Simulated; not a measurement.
# Simulated STM of In2S2, 2 layers, AA', part 3 of 4

Wanted: filled- and empty-state images of In2S2, 2 layers, AA'.

Plane-wave DFT, PBE-D3(BJ), built-in PAW (the session's first sound run).

So far. Step 2 (Relaxation): The lattice constant a goes from 3.900 to 3.877 Å.

## Step 3: Band densities for the images (continued)

Level of this step: plane-wave DFT, PBE-D3(BJ), built-in PAW; Tersoff-Hamann images.

Band density in the ca plane at fractional y = 0.667, with atoms of S and In within 0.2 Å of it.

Ten even steps from '0' (0.00 Å⁻³) to '9' (0.31 Å⁻³), each cell a mean:
```
00000000000000000000000000111100000000000111
00000000000000000000000000111110000000000112
00000000000000000000000000011100000000000111
00000000000000000001221100000000112211000001
00000000000000000124554210000001245553100000
00000000000000000148557410000001376597200000
00000000000000000269218510000001484199300000
00000000000000000147667410000001376696200000
00000000000000000023554200000000234542100000
00000000000000000001111000000000011110000011
```
Columns run along c (16.0 Å, from fractional 0.04 to 0.56 of the cell), rows up along a (3.9 Å). Atoms in or near the plane, at fractional coordinates: S at (0.28, 0.33), S at (0.45, 0.33).

Over the biases and setpoints the corrugation runs from 0.10 to 0.41 Å.

## Step 4: Another functional: hamiltonian.xc = "lda"

This step: plane-wave DFT, LDA, built-in PAW; Tersoff-Hamann images, but for the change named below.

The geometry is kept and the functional is LDA; other changes against the main runs: but for the change named below files and no dispersion term, which doesn't act on the electrons.

Contents of input.yaml:

```yaml
crystal:
  lattice:
    - [3.876940951, 0.0, 0.0]
    - [-1.9384704755, 3.3575293526, 0.0]
    - [0.0, 0.0, 30.2827764649]
  atoms:
    - { symbol: S, position: [0.3333333333, 0.6666666667, 0.280687605] }
    - { symbol: In, position: [0.0, 0.0, 0.3200539588] }
    - { symbol: In, position: [0.0, 0.0, 0.4124309219] }
    - { symbol: S, position: [0.3333333333, 0.6666666667, 0.4515515161] }
    - { symbol: S, position: [0.0, 0.0, 0.5484484839] }
    - { symbol: In, position: [0.3333333333, 0.6666666667, 0.5875690781] }
    - { symbol: In, position: [0.3333333333, 0.6666666667, 0.6799460412] }
    - { symbol: S, position: [0.0, 0.0, 0.719312395] }
kpoints:
  mp_grid: { grid: [18, 18, 1] }
hamiltonian:
  xc: lda
scf:
  occupations: { method: fermi_dirac, width: 0.05 }
  convergence: { dr2_threshold: 1.0e-09 }
  n_extra_bands: 15
efield:
  axis: 3
  dipole_correction: true
  ramp_position: 0.97
  ramp_width: 0.06
output:
  band_densities: [{ e_range: [-1.5, 0] }, { e_range: [0, 1.5] }]
  write_potential: true
  write_density: true
  volumetric_format: npy
```

Launch:

```bash
$ dft run input.yaml --threads 4 --pin off --max-ram 6144MiB --backend cpu --events-out ev --progress --plain --runs-dir out
```

Numbers of over 12 decimals in the logs are rounded to 6 here.

What it wrote:

```text
[...]
Crystal: 8 atoms, lattice volume = 394.189 Å³
Basis set: ecut = 420 eV, 7769 PW (Γ)
Bands: 53, of which v1, the nominal top of the filled ones, is band 38 counted from 1 (37 counted from 0)
Symmetry: 6 space group operations
k-points: 37 of 324 (time reversal used)
[...]
SCF iter   1: F=—  HF=-25310.791877 eV  |F-HF|=—  |Δ(HF+E_count)|=         —  Δρ=6.49e-3  dr2=3.01e-1  ethr=1.77e-3  p=0.000 e·Å  D=6.81e-14 V/Å  ΔV_dip=-0.00 eV  dr2_dipole=1.99e-10  V_vac-E_F(+/−)=5.68/5.68 eV  ⟨swp⟩=8.4  Hψ=10139  notcnv=0  defer=115
[...]
SCF iter  11: F=-25310.727914 eV  HF=-25310.727914 eV  |F-HF|=2.18e-10  |Δ(HF+E_count)|=  1.20e-10  Δρ=2.12e-7  dr2=2.93e-10  ethr=1.32e-12  p=0.000 e·Å  D=5.60e-7 V/Å  ΔV_dip=-0.00 eV  dr2_dipole=4.41e-11  V_vac-E_F(+/−)=5.62/5.62 eV  ⟨swp⟩=14.9  Hψ=8674  notcnv=0
SCF 1 converged in 11 iterations: F = -25310.727914 eV  dr2 = 2.93e-10
[...]
SCF converged after 11 iterations
Free energy (F): -25310.727914 eV
[...]
Internal energy: -25310.727914 eV  (E = F + TS)
E sigma→0 (E₀):  -25310.727914 eV
Entropy (-TS):   -0.000000 eV (-0.000 meV/atom)
Fermi energy:    0.815724 eV
Dipole field:    D = -0.000006 V/Å  (p = -0.000013 e·Å, saw-weighted, corrected)
Work function:   Φ+ = 5.6220 eV   Φ− = 5.6218 eV
[...]
--- Band table (eV; the first three rows and the last of 37) ---
  k-point 0: bands = [... 34 lower, -0.7810, -0.7810, -0.6081, 0.0881, 1.3276, 1.9180, 2.8734, 2.9573, ... 11 higher]
  k-point 1: bands = [... 34 lower, -0.8606, -0.8115, -0.4863, 0.1155, 1.5124, 2.0318, 3.0362, 3.1225, ... 11 higher]
  k-point 2: bands = [... 34 lower, -0.9573, -0.8984, -0.3840, 0.1365, 1.9076, 2.2904, 3.4099, 3.5053, ... 11 higher]
  k-point 36: bands = [... 34 lower, -1.6118, -1.6118, -1.0065, -1.0065, 2.3594, 2.6332, 3.2260, 3.2260, ... 11 higher]
--- Band densities, each state counted as filled ---
  window                                       electrons  max residual (eV)  cut levels
  e_range: [-1.5, 0]                            2.493827             3.6e-6           0
  e_range: [0, 1.5]                             0.827160             3.0e-4           0
```

The job ended after 32 s (4 threads of Arm Neoverse V1, shared host; peak memory 1.2 GiB; 2.1 min of CPU time).

Numbers from this step:

- dipole along the normal: -1.26e-5 e·Å
- decay constant at -1.5 V: 1.360 Å⁻¹
- decay constant at +1.5 V: 1.098 Å⁻¹

Tip height over the top atom over a1 and a2. Constant current at the density 1.550e-05 e/Å^3, sample bias -1.5 V.

Values in Å, 12 rows by 16 columns, each cell a mean:
```
3.68 3.66 3.63 3.58 3.52 3.47 3.41 3.38 3.39 3.43 3.49 3.55 3.60 3.64 3.67 3.68
3.64 3.61 3.58 3.52 3.46 3.41 3.36 3.36 3.39 3.44 3.50 3.56 3.60 3.64 3.65 3.66
3.58 3.55 3.50 3.44 3.39 3.35 3.33 3.35 3.39 3.45 3.50 3.55 3.59 3.61 3.61 3.61
3.51 3.47 3.42 3.37 3.33 3.31 3.31 3.34 3.39 3.44 3.49 3.52 3.55 3.56 3.55 3.54
3.43 3.40 3.37 3.34 3.32 3.32 3.33 3.36 3.39 3.42 3.45 3.47 3.49 3.49 3.48 3.46
3.39 3.38 3.37 3.36 3.36 3.36 3.37 3.38 3.39 3.40 3.41 3.42 3.42 3.42 3.41 3.40
3.41 3.42 3.43 3.43 3.43 3.42 3.41 3.40 3.39 3.38 3.38 3.37 3.37 3.38 3.39 3.40
3.48 3.50 3.51 3.51 3.50 3.48 3.46 3.42 3.40 3.37 3.35 3.35 3.36 3.39 3.42 3.45
3.56 3.58 3.58 3.57 3.55 3.53 3.48 3.44 3.40 3.37 3.36 3.37 3.40 3.45 3.49 3.53
3.62 3.63 3.63 3.61 3.58 3.54 3.49 3.44 3.40 3.37 3.38 3.41 3.46 3.52 3.56 3.60
3.67 3.67 3.66 3.63 3.59 3.54 3.48 3.43 3.39 3.39 3.42 3.47 3.52 3.58 3.62 3.65
3.69 3.68 3.66 3.62 3.57 3.51 3.45 3.41 3.39 3.41 3.46 3.51 3.57 3.62 3.66 3.68
```
Columns: a1 from 0 to 0.963; rows upwards: a2 from 0 to 0.963.

Tip height over the top atom over a1 and a2. Constant current at the density 1.319e-05 e/Å^3, sample bias +1.5 V.

Ten even steps from '0' (3.42 Å) to '9' (3.59 Å):
```
999887665433222334566788999
999877654433223344567789999
988776554332223345567788999
887765543332233345567788888
877655443322233445567788888
766554433222233445566777777
665544332222233445566667766
554433322222233344555566655
444333222222233344445555554
333332222222233333444444444
333222222222223333333333333
222222222222222222222222222
222233333332222222111111222
223333333333222111111111112
233334443333221110000001112
334444444433221100000001122
344555554433221000000001223
455555555443211000000011234
566666665443211000000112344
667777665543211000001123455
777777765543211000011234556
888888766543211000112345667
889888776543211111123456778
999988776543221112234567788
999988765543221122345567889
999988765443222223445678899
999988765433222233456788999
```
Columns: a1 from 0 to 0.963; rows upwards: a2 from 0 to 0.963.

The gap is 1.19 eV.

## Step 5: Another functional: hamiltonian.xc = "hse06"

This step: plane-wave DFT, HSE06, built-in PAW; Tersoff-Hamann images, but for the change named below.

The geometry is kept and the functional is HSE06; other changes against the main runs: but for the change named below files, k-mesh 18×18×1 → 8×8×1 and no dispersion term, which doesn't act on the electrons.

Edit input.yaml of step 4 so:

```diff
@@ -15,5 +15,5 @@
 kpoints:
-  mp_grid: { grid: [18, 18, 1] }
+  mp_grid: { grid: [8, 8, 1] }
 hamiltonian:
-  xc: lda
+  xc: hse06
 scf:
```

What it wrote:

```text
[...]
Crystal: 8 atoms, lattice volume = 394.189 Å³
Basis set: ecut = 420 eV, 7769 PW (Γ)
Bands: 53, of which v1, the nominal top of the filled ones, is band 38 counted from 1 (37 counted from 0)
Symmetry: 6 space group operations
k-points: 10 of 64 (time reversal used)
[...]
SCF iter   1: F=—  HF=-26003.830986 eV  |F-HF|=—  |Δ(HF+E_count)|=         —  Δρ=1.76e-3  dr2=6.35e-2  ethr=1.77e-3  p=0.000 e·Å  D=6.81e-14 V/Å  ΔV_dip=-0.00 eV  dr2_dipole=1.35e-10  V_vac-E_F(+/−)=5.40/5.41 eV  ⟨swp⟩=16.5  Hψ=2839  notcnv=0
[...]
SCF iter   5: F=-26003.824542 eV  HF=-26003.824346 eV  |F-HF|=1.96e-4  |Δ(HF+E_count)|=   1.34e-4  Δρ=1.23e-4  dr2=3.86e-5  ethr=4.87e-8  p=0.000 e·Å  D=1.53e-6 V/Å  ΔV_dip=-0.00 eV  dr2_dipole=1.04e-9  V_vac-E_F(+/−)=5.37/5.37 eV  ⟨swp⟩=4.1  Hψ=2389  notcnv=0  defer=1
SCF 1 stopped early in 5 iterations: F = -26003.824542 eV  dr2 = 3.86e-5
[...]
Exchange kernel: α = 0.2500, screened, ω = 0.2079 Å⁻¹, Wigner–Seitz truncation, v(0) = 1046.9302 eV·Å³, q-mesh 8×8×1, nearest image of the exchange supercell L = 30.28 Å, pair-density grid 18×18×135, without the augmentation charges, whose exchange is taken in its separable form by FFT convolution over the k-point mesh (sized by the pseudopotential files, 24×24×216 at the most), smooth part of the exact exchange by density-matrix convolution
Frozen-core exchange: fock
SCF iter   1: F=—  HF=-26021.989861 eV  |F-HF|=—  |Δ(HF+E_count)|=         —  Δρ=4.07e-3  dr2=6.09e-2  ethr=5.08e-7  p=0.000 e·Å  D=1.53e-6 V/Å  ΔV_dip=-0.00 eV  dr2_dipole=1.08e-7  V_vac-E_F(+/−)=5.48/5.48 eV  ⟨swp⟩=16.7  Hψ=3352  notcnv=1
efield: sawtooth ramp at fractional position 0.9700 (kept from the solve that this one continues, or follows in the run), width 0.0600; the density the first Hamiltonian is built on has a dipole p = 0.000 e·Å; the dipole correction subtracts the counter field D = 1.53e-6 V/Å, which shifts the + side's vacuum level by -0.00 eV against the − side's; the planar-averaged density in the ramp window peaks in size at 2.1e-6 e/Å³
[...]
SCF iter   2: F=—  HF=-26021.979763 eV  |F-HF|=—  |Δ(HF+E_count)|=   1.01e-2  Δρ=1.64e-3  dr2=2.92e-2  ethr=5.08e-7  p=-0.000 e·Å  D=-1.56e-4 V/Å  ΔV_dip=0.00 eV  dr2_dipole=5.49e-7  V_vac-E_F(+/−)=5.61/5.61 eV  ⟨swp⟩=5.6  Hψ=2086  notcnv=0  defer=2  κ⁻¹=1.0e0(r=1)
[...]
SCF iter   8: F=-26021.998434 eV  HF=-26021.998443 eV  |F-HF|=8.75e-6  |Δ(HF+E_count)|=   1.54e-5  Δρ=1.85e-5  dr2=9.13e-6  ethr=1.06e-7  p=-0.000 e·Å  D=-1.68e-4 V/Å  ΔV_dip=0.01 eV  dr2_dipole=3.01e-6  V_vac-E_F(+/−)=5.53/5.53 eV  ⟨swp⟩=3.0  Hψ=972  notcnv=0
SCF 2 stopped early in 8 iterations: F = -26021.998434 eV  dr2 = 9.13e-6
[...]
hybrid outer 1: dexx = +2.635e-2 eV, tail = 4.49e-5 eV
[...]
Frozen-core exchange: fock
SCF iter   1: F=—  HF=-26021.997914 eV  |F-HF|=—  |Δ(HF+E_count)|=         —  Δρ=2.56e-5  dr2=6.98e-6  ethr=2.96e-7  p=0.000 e·Å  D=1.76e-4 V/Å  ΔV_dip=-0.01 eV  dr2_dipole=1.03e-6  V_vac-E_F(+/−)=5.53/5.53 eV  ⟨swp⟩=10.3  Hψ=1691  notcnv=0
[...]
SCF iter   8: F=-26021.997914 eV  HF=-26021.997914 eV  |F-HF|=5.68e-10  |Δ(HF+E_count)|=   2.94e-9  Δρ=2.74e-7  dr2=7.54e-10  ethr=2.24e-11  p=0.000 e·Å  D=4.70e-8 V/Å  ΔV_dip=-0.00 eV  dr2_dipole=8.03e-12  V_vac-E_F(+/−)=5.53/5.53 eV  ⟨swp⟩=3.0  Hψ=964  notcnv=0
SCF 3 converged in 8 iterations: F = -26021.997914 eV  dr2 = 7.54e-10
hybrid outer 2: dexx = +7.608e-7 eV, tail = 9.16e-9 eV, Δε = 3.32e-3 eV (about 5.52e-5 eV left of the loop's levels)
[...]
hybrid SCF converged: 2 outer / 16 inner (+5 warm-up), last move |dexx| = 7.61e-7 eV, tail = 9.16e-9 eV
Stability not checked: this state was not tested for a lower state beside it, because the functional holds exact exchange (a hybrid, or Hartree-Fock), whose exchange loop this test does not read (fock_operator; see scf.lower_state_search)
Free energy (F): -26021.997914 eV
Frozen-core exchange: fock
[...]
Internal energy: -26021.997914 eV  (E = F + TS)
E sigma→0 (E₀):  -26021.997914 eV
Fermi energy:    0.996543 eV
Dipole field:    D = -0.000003 V/Å  (p = -0.000006 e·Å, saw-weighted, corrected)
Work function:   Φ+ = 5.5304 eV   Φ− = 5.5303 eV
[...]
--- Band table (eV; the first three rows and the last of 10) ---
  k-point 0: bands = [... 34 lower, -1.2125, -1.2125, -0.8757, -0.1759, 2.0592, 2.6043, 3.6832, 3.7554, ... 11 higher]
  k-point 1: bands = [... 34 lower, -1.4317, -1.3691, -0.6770, -0.1655, 2.7320, 3.0803, 4.3153, 4.4175, ... 11 higher]
  k-point 2: bands = [... 34 lower, -1.8107, -1.7237, -0.5924, -0.4112, 3.4192, 3.4636, 3.5670, 3.7822, ... 11 higher]
  k-point 9: bands = [... 34 lower, -2.1887, -2.1071, -1.3866, -1.1944, 2.8685, 3.0591, 3.9018, 4.0664, ... 11 higher]
--- Band densities, each state counted as filled ---
  window                                       electrons  max residual (eV)  cut levels
  e_range: [-1.5, 0]                            0.593750             1.3e-4           0
  e_range: [0, 1.5]                             0.125000             3.7e-5           0
```

Elapsed: 3.6 min, on 4 threads; peak memory 5.5 GiB.

This step gave:

```yaml
gap_on_the_k_mesh: 2.225 eV
dipole_along_the_normal: -5.81e-6 e·Å
decay_constant_at_minus_1p5_v: 1.332 Å⁻¹
decay_constant_at_plus_1p5_v: 1.102 Å⁻¹
ionisation_energy_upper_face: 6.692 eV
electron_affinity_upper_face: 4.468 eV
```

Tip height over the top atom over a1 and a2. Constant current at the density 5.285e-06 e/Å^3, sample bias -1.5 V.

Ten even steps from '0' (3.36 Å) to '9' (3.66 Å):
```
999887654332111233456788999
999877654321111234567789999
988776543211111234567788999
887765432111111234567788898
877654322100012234567788888
766543221000012234566777777
655432210000012234556677776
544322100000012234455666665
433211000000011233445555554
332110000000011233344444443
221110000000111223333333333
211110000001111222223332222
111111111111111112222222211
111112222111111111111111111
222222222222211111111111111
233333333332211110000011112
334444444333221100000011223
445555554433221100000112233
556666655443221100001122344
667777665543321100011233455
777777766543321100112334566
888888776543321111123345677
889888776543221111223456778
999988776543221112234567788
999998776543211112345677899
999988765433211123345678899
999988765432211223456788999
```
Columns: a1 from 0 to 0.963; rows upwards: a2 from 0 to 0.963.

Tip height over the top atom over a1 and a2. Constant current at the density 1.990e-06 e/Å^3, sample bias +1.5 V.

Values in Å, 12 rows by 16 columns, each cell a mean:
```
3.63 3.62 3.60 3.56 3.53 3.49 3.46 3.45 3.45 3.47 3.51 3.54 3.58 3.61 3.63 3.64
3.61 3.59 3.57 3.53 3.50 3.48 3.46 3.46 3.47 3.49 3.52 3.55 3.58 3.60 3.61 3.62
3.56 3.55 3.52 3.50 3.48 3.46 3.46 3.46 3.48 3.50 3.52 3.55 3.56 3.58 3.58 3.58
3.51 3.50 3.48 3.47 3.46 3.45 3.45 3.46 3.47 3.49 3.50 3.51 3.52 3.53 3.53 3.52
3.46 3.46 3.46 3.46 3.46 3.46 3.45 3.46 3.46 3.46 3.46 3.46 3.47 3.47 3.47 3.46
3.44 3.45 3.46 3.47 3.47 3.46 3.46 3.45 3.44 3.42 3.41 3.41 3.41 3.41 3.42 3.43
3.45 3.47 3.48 3.49 3.49 3.48 3.46 3.44 3.41 3.39 3.37 3.36 3.36 3.37 3.40 3.42
3.49 3.51 3.53 3.53 3.52 3.50 3.47 3.43 3.39 3.36 3.34 3.33 3.35 3.38 3.42 3.45
3.54 3.56 3.57 3.56 3.54 3.51 3.47 3.42 3.38 3.35 3.34 3.35 3.38 3.43 3.47 3.51
3.59 3.60 3.60 3.58 3.56 3.52 3.47 3.42 3.39 3.37 3.37 3.40 3.44 3.49 3.53 3.57
3.63 3.63 3.62 3.59 3.56 3.52 3.47 3.43 3.40 3.40 3.42 3.46 3.50 3.55 3.58 3.61
3.64 3.63 3.62 3.59 3.55 3.51 3.47 3.44 3.43 3.44 3.47 3.51 3.55 3.59 3.62 3.63
```
Columns: a1 from 0 to 0.963; rows upwards: a2 from 0 to 0.963.

The gap is 2.22 eV, with the valence edge 6.69 eV and the conduction edge 4.47 eV under the upper vacuum level.

## Step 6: A changed input

This step: plane-wave DFT, PBE-D3(BJ), built-in PAW; Tersoff-Hamann images.

A run with a changed input: it repeats the earlier run that gave the images with kpoints.mp_grid.grid from [18, 18, 1] to [5, 5, 1]; its output block differs too.

Edit input.yaml of step 5 so:

```diff
@@ -15,5 +15,6 @@
 kpoints:
-  mp_grid: { grid: [8, 8, 1] }
+  mp_grid: { grid: [5, 5, 1] }
 hamiltonian:
-  xc: hse06
+  xc: pbe
+  dispersion: d3bj
 scf:
```

What it wrote:

```text
[...]
Crystal: 8 atoms, lattice volume = 394.189 Å³
Basis set: ecut = 420 eV, 7769 PW (Γ)
Bands: 53, of which v1, the nominal top of the filled ones, is band 38 counted from 1 (37 counted from 0)
Symmetry: 6 space group operations
k-points: 5 of 25 (time reversal used)
[...]
SCF iter   1: F=—  HF=-26005.758193 eV  |F-HF|=—  |Δ(HF+E_count)|=         —  Δρ=1.37e-3  dr2=5.26e-2  ethr=1.77e-3  p=0.000 e·Å  D=6.81e-14 V/Å  ΔV_dip=-0.00 eV  dr2_dipole=3.06e-8  V_vac-E_F(+/−)=5.45/5.45 eV  ⟨swp⟩=8.6  Hψ=1366  notcnv=0  defer=9
[...]
SCF iter  10: F=-26005.755078 eV  HF=-26005.755078 eV  |F-HF|=5.82e-11  |Δ(HF+E_count)|=   5.51e-9  Δρ=2.75e-7  dr2=5.63e-10  ethr=1.32e-12  p=-0.000 e·Å  D=-3.38e-8 V/Å  ΔV_dip=0.00 eV  dr2_dipole=5.67e-14  V_vac-E_F(+/−)=5.41/5.41 eV  ⟨swp⟩=13.2  Hψ=987  notcnv=0
SCF 1 converged in 10 iterations: F = -26005.755078 eV  dr2 = 5.63e-10
[...]
SCF converged after 10 iterations
Free energy (F): -26005.755078 eV
[...]
Internal energy: -26005.755078 eV  (E = F + TS)
E sigma→0 (E₀):  -26005.755078 eV
Entropy (-TS):   -0.000000 eV (-0.000 meV/atom)
Fermi energy:    1.073788 eV
Dipole field:    D = 0.000000 V/Å  (p = 0.000000 e·Å, saw-weighted, corrected)
Work function:   Φ+ = 5.4127 eV   Φ− = 5.4127 eV
[...]
--- Band table (eV; the first three rows and the last of 5) ---
  k-point 0: bands = [... 34 lower, -0.5601, -0.5601, -0.3282, 0.3338, 1.7590, 2.3092, 3.3216, 3.4059, ... 11 higher]
  k-point 1: bands = [... 34 lower, -0.9587, -0.8894, -0.0401, 0.2786, 2.8812, 3.0232, 3.7107, 3.8915, ... 11 higher]
  k-point 2: bands = [... 34 lower, -1.4039, -1.3613, -0.6046, -0.3573, 2.4489, 2.7564, 2.7856, 3.0690, ... 11 higher]
  k-point 4: bands = [... 34 lower, -1.4442, -1.3249, -0.8267, -0.5849, 2.8354, 2.8969, 3.3096, 3.5492, ... 11 higher]
--- Band densities, each state counted as filled ---
  window                                       electrons  max residual (eV)  cut levels
  e_range: [-1.5, 0]                            2.560000             2.3e-6           0
  e_range: [0, 1.5]                             0.640000             2.1e-4           0
```

Elapsed: 6.5 s, on 4 threads; peak memory 0.74 GiB; 20 s of CPU time.

```csv
quantity,this run,earlier run,difference
decay constant at -1.5 V (Å⁻¹),1.337,1.330,0.0063
"corrugation at -1.5 V, setpoint from 3.5 Å (Å)",0.3936,0.3788,0.015
decay constant at +1.5 V (Å⁻¹),1.102,1.046,0.056
"corrugation at +1.5 V, setpoint from 3.5 Å (Å)",0.2277,0.2116,0.016
```

What moves beyond 0.01 in its unit (for the dipole 0.5 % and 5e-5 e·Å, for corrugations under 0.1 Å a tenth of their size): decay constant at +1.5 V (+0.0559 Å⁻¹), corrugation at +1.5 V, setpoint from 3.5 Å (+0.0162 Å) and corrugation at -1.5 V, setpoint from 3.5 Å (+0.0148 Å).

The change shows in the results, which are not taken further.

(Part 3 of 4 ends here.)

[Logs are printed without paths, hosts, clocks, repeated set-up lines and the standing remarks that a program may print on its own settings, such as how far it seeks lower states.]

[Hosts, paths, dates, database ids (printed as entryN), source tags and the programs' standing remarks are cut or masked in the printed files.]
